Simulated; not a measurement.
# Calculated records

```
The 2H-MoSTe monolayer under a gate
1.0
     3.32709    0.00000    0.00000
    -1.66354    2.88134    0.00000
     0.00000    0.00000   36.88992
Te Mo S
1 1 1
Direct
  0.33333 0.66667 0.45405
  0.00000 0.00000 0.50585
  0.33333 0.66667 0.54595
# method: plane-wave DFT, PBE-D3(BJ), built-in PAW (and 2 further levels or steps)
# program: unnamed code
# settings of one run: cutoff 420 eV, 48×48×1 k-mesh, Fermi-Dirac occupations, smearing width 0.02585 eV, 1 layers, stack 2H-MoSTe monolayer, gates one, above, added electrons 0, PAW set soft 2, distance from the layer to a gate 6.5 Å
# cost: 12 runs, 15 min in all on 4 threads of Intel Xeon Platinum 8488C (Sapphire Rapids), shared host (the runs of this entry)
# notes: Spin-orbit coupling is left out, which matters for the bands of elements this heavy.
# gap with uncharged gates: 1.15 eV
# gate voltage at 10×10¹³ holes per cm²: -10.47 V
# Fermi level shift at 10×10¹³ holes per cm²: -0.50 eV
# gate voltage at 10×10¹³ electrons per cm²: +10.22 V
# Fermi level shift at 10×10¹³ electrons per cm²: +0.59 eV
# total capacitance near 8×10¹³ holes per cm²: 1.60 µF/cm²
# mean quantum capacitance near 0.5×10¹³ holes per cm²: 3.1 µF/cm²
```

[Logs are printed without paths, hosts, clocks, repeated set-up lines and the standing remarks that a program may print on its own settings, such as how far it seeks lower states.]

[Hosts, paths, dates, database ids (printed as entryN), source tags and the programs' standing remarks are cut or masked in the printed files.]

[Maps of the electrostatic potential energy from the program leave out the sawtooth potential of an applied field or a dipole correction, so their vacuum need not be flat; planar profiles and work functions include it.]
